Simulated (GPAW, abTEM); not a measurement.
# Janus WSeS monolayer: independent atoms against a DFT potential

Question: image and diffraction simulations usually add up neutral spherical atoms. How large is the error for a Janus WSeS monolayer, in scanning-probe images and phase-contrast images?

The sheet lies in the middle of a cell with vacuum above and below. All numbers are calculated.

### 1. Relax the structure

The density hangs on the geometry, so the atoms and the in-plane cell are relaxed first, with the symmetry held. The cutoff is set higher than for the density because stress converges slowly with plane waves.

Settings: GPAW 26.7.0, PBE, 750 eV, 8×8×1 k-points, Fermi–Dirac width 0.05 eV, BFGS to 0.02 eV/Å.

```text
cell
1.0
     3.320000000    0.000000000    0.000000000
    -1.660000000    2.875204341    0.000000000
     0.000000000   -0.000000000   12.560000000
W Se S
1 1 1
Direct
0.000000000 0.000000000 0.500000000
0.666666667 0.333333333 0.633757962
0.666666667 0.333333333 0.366242038
```

```console
$ OMP_NUM_THREADS=1 mpirun -n 4 gpaw python run.py > gpaw.log
```

```text
BFGS:    0      -20.995150        2.260462
BFGS:    1      -21.131990        1.468508
BFGS:    2      -21.218544        0.757185
BFGS:    3      -21.227127        0.271506
...
BFGS:    7      -21.231483        0.044779
BFGS:    8      -21.231553        0.022215
BFGS:    9      -21.231570        0.003569
cell  3.2514 3.2514 12.5600  90.00 90.00 120.00
volume 114.992 A^3, largest force 0.004 eV/A, largest stress 0.01 GPa
```

After 9 steps the area has changed by -4.1 % and the energy by -0.236 eV; the largest stress left is 0.01 GPa (averaged over the vacuum too). It took 1.8 min on 4 cores of Arm Neoverse N1 (shared host), peak memory 1 GiB.

Shortest distances after relaxation: S–W 2.427 Å, Se–W 2.542 Å, W–W 3.251 Å, Se–Se 3.251 Å.

### 2. The all-electron density

Fast electrons feel the potential of the nuclei and of all the electrons, so the PAW density is rebuilt with its core regions. Subtracting spherical free atoms from the same code cancels the cores and leaves the deformation density Δρ, the part due to bonding.

Settings: PBE, 600 eV, 9×9×1 k-points, Fermi–Dirac width 0.05 eV; primitive cell of 3 atoms.

```console
$ OMP_NUM_THREADS=1 mpirun -n 4 gpaw python run.py > gpaw.log
```

```text
|iter:   1|       0s |  -21.517166 | +0.09 |       |
|iter:   2|       0s |  -21.470369 | -1.57 | -1.19 |
|iter:   3|       1s |  -21.332998 | -1.48 | -1.23 |
...
|iter:  11|       6s |  -21.227267c| -6.64 | -5.02c|
|iter:  12|       6s |  -21.227267c| -7.11 | -5.49c|
|iter:  13|       7s |  -21.227267c| -7.53c| -6.05c|
```

```text
grid (40, 40, 144)  electrons 124.000  moved by bonding 0.660 e
deformation density beyond 0.5 A of the nuclei: max 0.146, min -0.114 e/A^3
atom        x       y       z   Voronoi charge  moment
W 1    0.0000  0.0000  0.4953      0.154       0.00
Se2    0.6667  0.3333  0.6318     -0.043       0.00
S 3    0.6667  0.3333  0.3729     -0.110       0.00
mean inner potential of superposed free atoms 10.300 V
total magnetic moment 0.000 muB
```

Deformation density in a plane through the shortest contact of the W atom at the origin, in 0.01 e/Å³ (clipped at ±99); x from -1.6 to 4.0 Å, y from 2.4 down to -2.4 Å:

```text
 -7   1  13   9   .   .   .  -1  -1  -1  -1   0   0   0   0   0
 -3  -2   7   4  -6   .  -3  -3  -2  -1  -1  -1   0   0   0   0
 -4   0   3   5   9  12   7   0  -1  -2  -1  -1  -1   0   0   0
  1   2   2   2   8  11   6   1  -1  -1  -2  -1   0   0   0   0
  2   2  -2  -5  -5  -3  -4  -1   2   0  -3   0   3   1   0   0
  0  -2  -6   1   .  -5  -5   2  10   5  -5   .   8   3   0  -1
 -1  -4  -9  -4   .   .  -6   4  14   6   .   .  -3  -1  -1  -1
  1   1  -3  -2   .   1  -5   0   8   2  -6   .  -4  -3  -2  -1
  3   8   6  -4  -9  -6  -4   0   4   6   9  11   5   0  -2  -2
  1   7   6   0  -5  -3   1   2   2   3   9  11   5   0  -1  -2
  0   1   2   0  -1   0   2   1  -3  -5  -4  -3  -4   0   2  -1
  0  -3  -2  -1  -1   0   0  -3  -6   1   .  -4  -6   4  10   3
  0  -2  -2  -2  -2  -1  -1  -6  -9   .   .   .  -5   7  14   3
```

Atoms in or within 0.15 Å of the plane: W (0.0, 0.0), W (2.2, -2.4), S (0.2, 2.4), S (2.4, 0.0) Å. Dots mark points within about 0.45 Å of a nucleus; large values next to them are atomic features.

S gains most (-0.11 e) and W loses most (+0.15 e), as electronegativity suggests. Such charges fall far short of formal ones, since overlapping free atoms already put density on their neighbours. Along the shortest contact from the W atom at the map's origin, W–S at 2.43 Å, Δρ is +0.11 e/Å³ at the midpoint and highest, +0.14, 1.45 Å from W (points within 0.5 Å of a nucleus left out): a bond charge, the mark of covalency, pulled towards S. At the midpoints of other shortest contacts it is +0.10 (W–Se, 2.54 Å), +0.02 (W–W, 3.25 Å) and 0.00 (Se–Se, 3.25 Å) e/Å³. Point values carry grid noise of about 0.01 e/Å³. The printed inner potential is divided by a volume that includes the vacuum. The run needed 13 iterations, 15 s.

### 3. Which functional?

The same geometry is run with other functionals, to see whether the bonding signal is larger than the spread between approximations. Free atoms are LDA for LDA and PBE otherwise; meta-GGAs and hybrids keep PBE cores. Any other changed setting is in the row's label.

```csv
run,q(S) (e),moved (e),time
PBE,-0.110,0.660,15 s
LDA,-0.103,0.632,14 s
r2SCAN,-0.120,0.704,34 s
```

The charge moved by bonding spans 0.632 to 0.704 e. Times are from shared hosts.

### 4. Scanning probe: integrated centre of mass and ABF

The integrated centre-of-mass signal follows the projected potential of a thin sample, so it responds to any shift of charge; annular bright field is given beside it. The probe is focused on the sheet.

Settings: abTEM 1.0.9, 80 kV, 4×3×1 cells, grid 112×144, 14 slices, atoms at rest, semi-angle 35 mrad, ABF 18–35 mrad, Gaussian source blur σ = 0.25 Å; iCOM in arbitrary units. Columns, named by their atoms per repeat: W (0.00, 0.00), SeS (1.63, 0.94), void (0.00, 1.88) Å; 'void' is a point in the widest open channel.

```csv
column,"iCOM − void, atoms",bonded,change (%),"ABF, atoms (%)",bonded (%)
W,0.0454,0.0455,0.0,63.95,63.93
SeS,0.0489,0.0481,-1.5,65.62,65.65
```

Against the void, SeS changes by -1.5 % and W by 0.0 %. The order follows the charges (means per atom -0.08 and +0.15 e): this fits screening by gained electrons and unscreening by lost ones, though Voronoi charges are only a rough guide. At these points the largest ABF change is 0.028 % of the beam. Time: 12 s.

### 5. Phase-contrast images through focus

Defocus sets how strongly, and with which sign, the lens passes each spatial frequency; bonding changes the potential mostly at the lowest ones. Defocus counts from the exit plane, 5.9 Å below the sheet's middle.

Settings: abTEM 1.0.9, 80 kV, 3×2×1 cells, grid 123×142, 14 slices, atoms at rest, Cs -8 μm, focal spread 20 Å, aperture 35 mrad; positive defocus is underfocus. Intensity relative to vacuum, independent atoms / with bonding. Columns, named by their atoms per repeat: W (0.00, 0.00), SeS (1.63, 0.94), void (0.00, 1.88) Å; 'void' is a point in the widest open channel.

```csv
defocus (Å),W,SeS,void
-200,1.312 / 1.314,1.297 / 1.293,1.437 / 1.437
-130,0.758 / 0.761,0.829 / 0.822,0.337 / 0.339
-40,1.387 / 1.390,1.479 / 1.474,0.994 / 0.996
130,0.566 / 0.564,0.519 / 0.524,0.742 / 0.737
200,1.495 / 1.500,1.504 / 1.498,1.319 / 1.321
```

The largest change at any listed point, and its share of that image's contrast range (maximum minus minimum): 0.004 (1 %) at -200 Å, 0.007 (1 %) at -130 Å, 0.005 (1 %) at -40 Å, 0.005 (1 %) at 130 Å, 0.006 (1 %) at 200 Å.

### 6. Answer

Putting the DFT potential in place of independent atoms changes iCOM column contrast by -1.5 to 0.0 % and phase contrast by up to 1 % of its range. The shortest bond, W–S, has Δρ = +0.11 e/Å³ at its midpoint, a covalent bond charge. Limits: the bonding term is static and added to Lobato atoms; no inelastic scattering; no dipole correction for the polar sheet.

[Outputs are excerpts: Python notices, other lines and further rows are left out; steps that failed or that the build refused (PBEsol, TPSS) are not shown.]

[Logs are printed without paths, hosts, clocks, repeated set-up lines and the standing remarks that a program may print on its own settings, such as how far it seeks lower states.]
